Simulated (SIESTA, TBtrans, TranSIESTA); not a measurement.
# Transport through Cr chain with one bond drawn out by 1.4 Å, part 3 of 5

Wanted: T(E) and the current-voltage curve of Cr chain with one bond drawn out by 1.4 Å. The current runs along the third cell vector; the first and last atoms are layers of the leads.

SIESTA 5.4.2, TranSIESTA 5.4.2 and TBtrans 5.4.2; PBEsol, numerical atomic orbitals (DZP), PseudoDojo norm-conserving files converted to PSML; Green functions with half-infinite leads (the session's first sound run).

So far, conductance (G₀): step 4 (T(E) at 0 V) 0.883.

## Step 6: Transmission and current under bias, case first run, bias 0.3 V

This step: PBEsol, numerical atomic orbitals (DZP), PseudoDojo norm-conserving files converted to PSML; open system by non-equilibrium Green functions (TBtrans 5.4.2).

The transmission is formed anew from the Hamiltonian under bias, and the current is its integral weighted by the difference of the leads' Fermi functions.

TBT.fdf reads:

```
TS.Voltage 0.3 eV
%block TBT.k
  1 0 0 0.0
  0 1 0 0.0
  0 0 1 0.0
%endblock TBT.k
%block TBT.Contour.line
  from -2.0125 eV to 2.0125 eV
  delta 0.025 eV
  method mid-rule
%endblock TBT.Contour.line
TBT.T.Bulk true
TBT.DOS.Gf true
TBT.T.Eig 3
TBT.Elecs.Eta 0.0001 eV
TBT.DOS.A true
TBT.Current.Orb true
%include DEV.fdf
```

Started as:

```
> OMP_NUM_THREADS=1 mpirun -n 4 tbtrans TBT.fdf > main.tbt0.3.out
```

The log of the run:

```text
[set-up: chosen lines alone; mixer, timer, moment and ruler lines and repeats of a warning are left out throughout]
                           *  WELCOME TO TBtrans  *
reinit: Reading from file TBT.fdf
reinit: System Label: DEV
tbt: Number of transport k-points = 1
tbt: Electronic temperature (reference)             =  300.0000 K
tbt: Voltage                                        =    0.3000 Volts
tbt:           >> Electrodes <<
tbt: >> Left
tbt:   Chemical shift                               =    0.150000 eV
tbt:   Electronic temperature                       =  300.000000 K
tbt:   Electrode self-energy imaginary Eta          =  0.1000E-03 eV
tbt: >> Right
tbt:   Chemical shift                               =   -0.150000 eV
tbt:   Electronic temperature                       =  300.000000 K
tbt:   Electrode self-energy imaginary Eta          =  0.1000E-03 eV
ts:              >> TBtrans contour <<
 Left principal cell is perfect!
 Right principal cell is perfect!
Region (4): [A]-device
  [ 5 -- 8 ]
  [ 1 -- 4 ]
  [ 5 -- 7 ]
  [ 9 -- 12 ]
  [ 6 -- 8 ]
Region (3): [TRI] device region
tbt: [memory] sum of electrode and sparse: 1.025 MB
tbt: Estimated file size of DEV.TBT_UP.nc: 2.598 MB
[...]
Currents (ensure entire Fermi function window):
Left -> Right, V [V] / I [A]: 0.300000     V / 0.115563E-04 A
Left -> Right, V [V] / P [W]: 0.300000     V / -.182935E-05 W
[...]
tbt: Estimated file size of DEV.TBT_DN.nc: 2.598 MB
[...]
Currents (ensure entire Fermi function window):
Left -> Right, V [V] / I [A]: 0.300000     V / 0.727671E-05 A
Left -> Right, V [V] / P [W]: 0.300000     V / -.105793E-05 W
```

Elapsed: 4.2 s, on 4 MPI ranks of Intel Xeon Platinum 8375C at 2.90GHz (Ice Lake), shared host; peak memory 0.19 GiB.

This step gave:

* transmission of spin up: 1.142
* transmission of spin down: 0.6258
* current: 1.88e-5 A, both spins

Each spin; bias 0.3 V; set to 0 where a lead has no channel. Table of transmission by energy, zero at the mean Fermi level:

```csv
energy (eV),up,down
-2.000,0.385,0
-1.900,0.424,0
-1.800,0.462,0.0141
-1.700,0.499,0.0316
-1.600,0.534,0.0557
-1.500,0.568,0.0871
-1.400,0.599,0.125
-1.300,0.629,0.168
-1.200,0.658,0.213
-1.100,0.685,0.258
-1.000,0.712,0.302
-0.900,0.740,0.343
-0.800,0.768,0.381
-0.700,0.800,0.416
-0.600,0.837,0.448
-0.500,0.882,0.479
-0.400,0.953,0.509
-0.375,1.00,0.517
-0.300,0.929,0.538
-0.200,0.994,0.567
-0.100,1.06,0.596
0.000,1.14,0.626
0.100,0.830,0.656
0.200,0.852,0.687
0.300,0.874,0.718
0.400,0.895,0.749
0.500,0.915,0.781
0.600,0.934,0.812
0.700,0.952,0.842
0.800,0.968,0.869
0.900,0.981,0.895
1.000,1.06,0.920
1.100,1.27,0.941
1.200,1.37,0.961
1.300,1.42,0.979
1.400,1.46,0.992
1.500,1.47,1.00
1.550,1.48,1.00
1.600,1.47,1.00
1.700,1.46,1.00
1.800,1.44,1.00
1.900,1.40,0.995
2.000,1.34,0.987
```

The current is 18.8 μA for both spins, so I/V is 0.810 G0. TBtrans prints each spin apart. By hand: Landauer's sum over the window from -0.15 to 0.15 eV: T (mean of the spins) at five even points is 0.805, 0.841, 0.884, 0.736, 0.756, Simpson's rule gives a mean of 0.803, and I ≈ 77.48 µS × 0.803 × 0.3 V = 18.7 μA, with sharp Fermi edges.

## Step 7: Self-consistent junction under bias, case first run, bias 0.6 V

This step: PBEsol, numerical atomic orbitals (DZP), PseudoDojo norm-conserving files converted to PSML; open system by non-equilibrium Green functions (TranSIESTA 5.4.2).

The bias moves on to 0.6 V from the last converged density.

DEV.fdf reads:

```
SystemLabel DEV
NumberOfAtoms 12
NumberOfSpecies 1
%block ChemicalSpeciesLabel
  1 24 Cr
%endblock ChemicalSpeciesLabel
LatticeConstant 1.0 Ang
%block LatticeVectors
  9.000000 0.000000 0.000000
  0.000000 9.000000 0.000000
  0.000000 0.000000 30.200000
%endblock LatticeVectors
AtomicCoordinatesFormat Ang
%block AtomicCoordinatesAndAtomicSpecies
  4.500000 4.500000 1.200000 1
  4.500000 4.500000 3.600000 1
  4.500000 4.500000 6.000000 1
  4.500000 4.500000 8.400000 1
  4.500000 4.500000 10.800000 1
  4.500000 4.500000 13.200000 1
  4.500000 4.500000 17.000000 1
  4.500000 4.500000 19.400000 1
  4.500000 4.500000 21.800000 1
  4.500000 4.500000 24.200000 1
  4.500000 4.500000 26.600000 1
  4.500000 4.500000 29.000000 1
%endblock AtomicCoordinatesAndAtomicSpecies
%block DM.InitSpin
  1 4.00
  2 4.00
  3 4.00
  4 4.00
  5 4.00
  6 4.00
  7 4.00
  8 4.00
  9 4.00
  10 4.00
  11 4.00
  12 4.00
%endblock DM.InitSpin
XC.Functional GGA
XC.Authors PBEsol
PAO.BasisSize DZP
PAO.EnergyShift 0.01 Ry
PAO.SplitNorm 0.15
Mesh.Cutoff 300 Ry
ElectronicTemperature 300 K
Spin polarized
MaxSCFIterations 120
SCF.MustConverge true
SCF.DM.Tolerance 0.002
SCF.H.Tolerance 0.03 eV
TS.SCF.DM.Tolerance 0.0001
TS.SCF.H.Tolerance 3.675e-04 Ry
SCF.Mixer.Method Pulay
SCF.Mixer.Weight 0.05
SCF.Mixer.History 4
WriteMullikenPop 1
%block kgrid.MonkhorstPack
  1 0 0 0.0
  0 1 0 0.0
  0 0 5 0.0
%endblock kgrid.MonkhorstPack
%block TS.Elecs
  Left
  Right
%endblock TS.Elecs
%block TS.Elec.Left
  HS ELEC.TSHS
  DM-init bulk
  chemical-potential Left
  semi-inf-direction -A3
  electrode-position 1
  bulk true
  Eta 0.0001 eV
  Out-of-core true
  tbt.Out-of-core false
%endblock TS.Elec.Left
%block TS.Elec.Right
  HS ELEC.TSHS
  DM-init bulk
  chemical-potential Right
  semi-inf-direction +A3
  electrode-position end -1
  bulk true
  Eta 0.0001 eV
  Out-of-core true
  tbt.Out-of-core false
%endblock TS.Elec.Right
%block TS.ChemPots
  Left
  Right
%endblock TS.ChemPots
%block TS.ChemPot.Left
  mu V/2
  contour.eq
    begin
      C-Left
      T-Left
    end
%endblock TS.ChemPot.Left
%block TS.Contour.C-Left
  part circle
  from -90.0 eV + V/2 to -10 kT + V/2
  points 40
  method g-legendre
%endblock TS.Contour.C-Left
%block TS.Contour.T-Left
  part tail
  from prev to inf
  points 10
  method g-fermi
%endblock TS.Contour.T-Left
%block TS.ChemPot.Right
  mu -V/2
  contour.eq
    begin
      C-Right
      T-Right
    end
%endblock TS.ChemPot.Right
%block TS.Contour.C-Right
  part circle
  from -90.0 eV - V/2 to -10 kT - V/2
  points 40
  method g-legendre
%endblock TS.Contour.C-Right
%block TS.Contour.T-Right
  part tail
  from prev to inf
  points 10
  method g-fermi
%endblock TS.Contour.T-Right
TS.Elecs.Neglect.Principal true
TS.Contours.Eq.Pole 2.5 eV
%block TS.Contours.nEq
  neq
%endblock TS.Contours.nEq
%block TS.Contour.nEq.neq
  part line
  from -|V|/2 - 5 kT to |V|/2 + 5 kT
  delta 0.02 eV
  method mid-rule
%endblock TS.Contour.nEq.neq
SaveElectrostaticPotential true
DM.UseSaveDM true
SolutionMethod transiesta
TS.Voltage 0.6 eV
TS.SCF.dQ.Converge false
TS.Contours.nEq.Eta 0.005 eV
```

Started as:

```
> OMP_NUM_THREADS=1 mpirun -n 4 siesta DEV.fdf > main.scf0.6.out
```

The log of the run:

```text
[...]
initatomlists: Number of atoms, orbitals, and projectors:     12   228   216
siesta: k-grid: Number of k-points = 3
ts: Voltage                                         =    0.6000 Volts
Attempting to read DM, EDM from TSDE file... Succeeded...
InitMesh: MESH = 96 x 96 x 320 = 2949120
[...]
iscf     Eharris(eV)        E_KS(eV)     FreeEng(eV)     dDmax    Ef(eV) dHmax(eV)
[...]
ts-scf:   50   -36040.329919   -36040.332747   -36040.332747  0.001241 -3.201255  0.005640
ts-q:    55.312    55.292     0.692    55.292     0.687 -0.179E-01  0.610E+02
[...]
ts-q:    55.311    55.292     0.692    55.292     0.688 -0.177E-01  0.610E+02
ts-scf:   53   -36040.332381   -36040.332537   -36040.332537  0.000061 -3.201255  0.004971
[...]
SCF Convergence by DM+H criterion
max |DM_out - DM_in|         :     0.0000610671
max |H_out - H_in|      (eV) :     0.0049708243
     Q(TS) - Q(dev)          :    -0.0176520558
SCF cycle converged after 53 iterations
Total charge                  [Q]  :    114.49397     53.48837    167.98235
Excess charge                [dQ]  : -1.76521E-02
siesta:         Total =  -28966.690697
siesta:         Fermi =      -3.201255
dhscf: Vacuum level (max, mean) =    0.353104    0.015997 eV
Job completed
```

Run time: 2 min. Hardware: 4 MPI ranks; peak memory 1.2 GiB.

Electrostatic, mean over the points within 1.5 Å of the atoms' projections. The potential energy less that at 0 V, bias 0.6 V by z:

z (Å), potential energy less that at 0 V, bias 0.6 V (eV) and a bar from the least value:
```
        0      0.300 ##############################
        1      0.296 ##############################
        2      0.291 #############################
        3      0.287 #############################
        4      0.283 #############################
        5      0.281 #############################
        6      0.281 #############################
        7      0.289 #############################
        8      0.305 ##############################
        9      0.295 ##############################
       10      0.276 #############################
       11      0.249 ###########################
       12      0.136 ######################
       13      0.206 #########################
       14      0.200 #########################
       15      0.024 ################
       16     -0.169 #######
       17     -0.212 #####
       18     -0.150 ########
       19     -0.232 ####
       20     -0.298 #
       21     -0.309 
       22     -0.316 
       23     -0.303 #
       24     -0.290 #
       25     -0.286 #
       26     -0.287 #
       27     -0.289 #
       28     -0.293 #
       29     -0.297 #
       30     -0.301 #
```

The open region is not held to a fixed charge; it ends 0.018 electron under neutrality, which is small.

## Step 8: Transmission and current under bias, case first run, bias 0.6 V

This step: PBEsol, numerical atomic orbitals (DZP), PseudoDojo norm-conserving files converted to PSML; open system by non-equilibrium Green functions (TBtrans 5.4.2).

Edit TBT.fdf of step 6 so:

```diff
@@ -1,2 +1,2 @@
-TS.Voltage 0.3 eV
+TS.Voltage 0.6 eV
 %block TBT.k
```

Started as:

```
> OMP_NUM_THREADS=1 mpirun -n 4 tbtrans TBT.fdf > main.tbt0.6.out
```

The log of the run:

```text
[set-up: chosen lines alone; mixer, timer, moment and ruler lines and repeats of a warning are left out throughout]
                           *  WELCOME TO TBtrans  *
reinit: Reading from file TBT.fdf
reinit: System Label: DEV
tbt: Number of transport k-points = 1
tbt: Electronic temperature (reference)             =  300.0000 K
tbt: Voltage                                        =    0.6000 Volts
tbt:           >> Electrodes <<
tbt: >> Left
tbt:   Chemical shift                               =    0.300000 eV
tbt:   Electronic temperature                       =  300.000000 K
[...]
Left principal cell is perfect!
 Right principal cell is perfect!
Region (4): [A]-device
  [ 5 -- 8 ]
  [ 1 -- 4 ]
  [ 5 -- 7 ]
  [ 9 -- 12 ]
  [ 6 -- 8 ]
Region (3): [TRI] device region
tbt: [memory] sum of electrode and sparse: 1.025 MB
tbt: Estimated file size of DEV.TBT_UP.nc: 2.598 MB
[...]
Currents (ensure entire Fermi function window):
Left -> Right, V [V] / I [A]: 0.600000     V / 0.203780E-04 A
Left -> Right, V [V] / P [W]: 0.600000     V / -.632180E-05 W
[...]
tbt: Estimated file size of DEV.TBT_DN.nc: 2.598 MB
[...]
Currents (ensure entire Fermi function window):
Left -> Right, V [V] / I [A]: 0.600000     V / 0.146740E-04 A
Left -> Right, V [V] / P [W]: 0.600000     V / -.417892E-05 W
```

The job ended after 6.2 s (4 MPI ranks; peak memory 0.2 GiB).

Each spin; bias 0.6 V; set to 0 where a lead has no channel. Transmission against energy, zero at the mean Fermi level:

```csv
energy (eV),up,down
-2.000,0.384,0
-1.900,0.422,0
-1.800,0.459,0
-1.700,0.494,0.0155
-1.600,0.528,0.0439
-1.500,0.560,0.0769
-1.400,0.591,0.116
-1.300,0.620,0.160
-1.200,0.649,0.207
-1.100,0.676,0.254
-1.000,0.704,0.299
-0.900,0.733,0.342
-0.800,0.764,0.381
-0.700,0.800,0.417
-0.600,0.846,0.451
-0.525,0.938,0.475
-0.500,0.825,0.483
-0.400,0.885,0.513
-0.300,0.944,0.543
-0.200,1.01,0.572
-0.150,1.04,0.586
-0.100,0.798,0.601
0.000,0.796,0.631
0.100,0.816,0.661
0.200,0.845,0.691
0.300,0.869,0.722
0.400,0.891,0.753
0.500,0.912,0.784
0.600,0.932,0.815
0.700,0.950,0.843
0.800,0.966,0.871
0.900,0.980,0.897
1.000,0.990,0.921
1.100,0.996,0.944
1.200,1.28,0.963
1.300,1.41,0.980
1.400,1.47,0.993
1.500,1.49,1.00
1.550,1.49,1.00
1.600,1.49,1.00
1.700,1.47,1.00
1.800,1.43,1.00
1.900,1.37,0.994
2.000,1.28,0.986
```

The current is 35.1 μA for both spins, so I/V is 0.754 G0. TBtrans prints each spin apart.

## Step 9: Self-consistent junction under bias, case first run, bias 0.9 V

This step: PBEsol, numerical atomic orbitals (DZP), PseudoDojo norm-conserving files converted to PSML; open system by non-equilibrium Green functions (TranSIESTA 5.4.2).

The bias moves on to 0.9 V from the last converged density.

Edit DEV.fdf of step 7 so:

```diff
@@ -148,3 +148,3 @@
 SolutionMethod transiesta
-TS.Voltage 0.6 eV
+TS.Voltage 0.9 eV
 TS.SCF.dQ.Converge false
```

Started as:

```
> OMP_NUM_THREADS=1 mpirun -n 4 siesta DEV.fdf > main.scf0.9.out
```

The log of the run:

```text
[set-up: chosen lines alone; mixer, timer, moment and ruler lines and repeats of a warning are left out throughout]
                           *  WELCOME TO SIESTA  *
reinit: Reading from file DEV.fdf
reinit: System Label: DEV
Semicore shell(s) with  8 electrons included in the valence for Cr
# WARNING: This information might be incomplete!
siesta: System type = chain
initatomlists: Number of atoms, orbitals, and projectors:     12   228   216
redata: Spin configuration                          = collinear
redata: Mesh Cutoff                                 =   300.0000 Ry
redata: Max. number of SCF Iter                     =      120
Total number of electrons:   168.000000
siesta: k-grid: Number of k-points = 3
ts: Voltage                                         =    0.9000 Volts
ts: Electronic temperature                          =  300.000000 K
ts: Solution method                                 =    BTD
ts:           >> Electrodes <<
ts: >> Left
ts:   Semi-infinite direction for electrode         = negative wrt. E3
ts:   Chemical shift                                =    0.450000 eV
ts:   Electronic temperature                        =  300.000000 K
ts:   Bulk H, S in electrode region                 =    T
ts: >> Right
ts:   Semi-infinite direction for electrode         = positive wrt. E3
ts:   Chemical shift                                =   -0.450000 eV
ts:   Electronic temperature                        =  300.000000 K
ts:   Bulk H, S in electrode region                 =    T
ts:            >> Residual contour <<
ts:    Number of poles                              =   16
ts:    Number of poles                              =   16
ts:          >> Equilibrium contour <<
ts:         >> non-Equilibrium contour <<
 Left principal cell is perfect!
 Right principal cell is perfect!
Attempting to read DM, EDM from TSDE file... Succeeded...
                     *  WELCOME TO TRANSIESTA  *
InitMesh: MESH = 96 x 96 x 320 = 2949120
InitMesh: Mesh cutoff (required, used) =   300.000   310.305 Ry
[...]
transiesta: Charge distribution, target =    168.00000
Total charge                  [Q]  :    114.49391     53.48844    167.98235
Device                        [D]  :     37.80847     17.50257
Left                          [E1] :    37.64906     17.64263
Left                 / device [C1] :     0.46309      0.22860
Right                         [E2] :    37.64906     17.64263
Right                / device [C2] :     0.47626      0.21167
Other                         [O]  :      0.44798      0.26034
Excess charge                [dQ]  : -1.76546E-02
ts-q:         D        E1        C1        E2        C2         dQ    Qup-Qdn
ts-q:    55.231    55.292     0.703    55.292     0.569 -0.205E+00  0.610E+02
[...]
iscf     Eharris(eV)        E_KS(eV)     FreeEng(eV)     dDmax    Ef(eV) dHmax(eV)
ts-scf:    1   -36034.929996   -36038.060995   -36038.060995  0.059423 -3.201255  4.491168
ts-q:    55.556    55.292     0.686    55.292     0.722  0.257E+00  0.611E+02
ts-scf:    2   -36044.324877   -36041.967165   -36041.967165  0.078912 -3.201255  3.239244
[... further lines left out ...]
ts-scf:  118   -36040.217948   -36040.186807   -36040.186807  0.017989 -3.201255  0.033542
ts-q:    55.297    55.292     0.687    55.292     0.712 -0.129E-01  0.609E+02
ts-scf:  119   -36040.022786   -36040.104184   -36040.104184  0.016495 -3.201255  0.011315
ts-q:    55.293    55.292     0.687    55.292     0.712 -0.164E-01  0.609E+02
ts-scf:  120   -36039.967385   -36040.036246   -36040.036246  0.006012 -3.201255  0.037750
SCF_NOT_CONV: SCF did not converge in maximum number of steps (required).
[...]
Stopping Program from Node:    3
```

Wall time 4.5 min (4 MPI ranks); peak memory 1.2 GiB.

No converged result was reached; the numbers in the log don't describe the system.

Under bias the cycle did not settle; smaller steps in voltage or gentler mixing are the usual cure. The sweep ends here.

## Step 10: The I-V curve, case first run

This step: PBEsol, numerical atomic orbitals (DZP), PseudoDojo norm-conserving files converted to PSML; open system by non-equilibrium Green functions (SIESTA post-processed).

The currents of all voltages are gathered, beside the estimate that a fixed zero-bias T(E) would give.

Current through one cell, both spins against bias:

```csv
bias (V),self-consistent (μA),from the zero-bias transmission (μA)
0.000,0,0
0.300,18.8,20.3
0.600,35.1,39.1
```

## Step 11: The open system under bias, case bias reversed, bias -0.3 V

This step: PBEsol, numerical atomic orbitals (DZP), PseudoDojo norm-conserving files converted to PSML; open system by non-equilibrium Green functions (TranSIESTA 5.4.2).

The bias is reversed, starting again from a zero-bias density: -0.3 V.

Edit DEV.fdf of step 9 so:

```diff
@@ -148,3 +148,3 @@
 SolutionMethod transiesta
-TS.Voltage 0.9 eV
+TS.Voltage -0.3 eV
 TS.SCF.dQ.Converge false
```

Started as:

```
> OMP_NUM_THREADS=1 mpirun -n 4 siesta DEV.fdf > reverse.scf-0.3.out
```

The log of the run:

```text
[...]
initatomlists: Number of atoms, orbitals, and projectors:     12   228   216
siesta: k-grid: Number of k-points = 3
ts: Voltage                                         =   -0.3000 Volts
Attempting to read DM, EDM from TSDE file... Succeeded...
InitMesh: MESH = 96 x 96 x 320 = 2949120
[...]
iscf     Eharris(eV)        E_KS(eV)     FreeEng(eV)     dDmax    Ef(eV) dHmax(eV)
[...]
ts-scf:   13   -36040.386946   -36040.387256   -36040.387256  0.000129 -3.201255  0.003186
ts-q:    55.303    55.292     0.695    55.292     0.694 -0.168E-01  0.610E+02
[...]
ts-q:    55.303    55.292     0.695    55.292     0.694 -0.168E-01  0.610E+02
ts-scf:   16   -36040.391147   -36040.390453   -36040.390453  0.000079 -3.201255  0.002550
[...]
SCF Convergence by DM+H criterion
max |DM_out - DM_in|         :     0.0000785028
max |H_out - H_in|      (eV) :     0.0025501820
     Q(TS) - Q(dev)          :    -0.0167813807
SCF cycle converged after 16 iterations
Total charge                  [Q]  :    114.48080     53.50242    167.98322
Excess charge                [dQ]  : -1.67814E-02
siesta:         Total =  -28966.748613
siesta:         Fermi =      -3.201255
dhscf: Vacuum level (max, mean) =    0.203704    0.016492 eV
Job completed
```

Wall time 34 s (4 MPI ranks); peak memory 1.2 GiB.

Electrostatic, mean over the points within 1.5 Å of the atoms' projections. The potential energy less that at 0 V, bias -0.3 V by z:

```csv
z (Å),"potential energy less that at 0 V, bias -0.3 V (eV)"
0,-0.150
1,-0.148
2,-0.145
3,-0.143
4,-0.142
5,-0.141
6,-0.142
7,-0.147
8,-0.155
9,-0.154
10,-0.141
11,-0.116
12,-0.0697
13,-0.0983
14,-0.0967
15,-0.0117
16,0.0824
17,0.103
18,0.0700
19,0.114
20,0.141
21,0.144
22,0.153
23,0.146
24,0.141
25,0.140
26,0.142
27,0.143
28,0.146
29,0.148
30,0.150
```

The open region is not held to a fixed charge; it ends 0.017 electron under neutrality, which is small.

(Continued in part 4 of 5.)

[Logs are printed without paths, hosts, clocks, repeated set-up lines and the standing remarks that a program may print on its own settings, such as how far it seeks lower states.]

[Hosts, paths, dates, database ids (printed as entryN), source tags and the programs' standing remarks are cut or masked in the printed files.]

[The hand estimate by Mott's formula is printed only where it lies within 25 % of the full integral.]
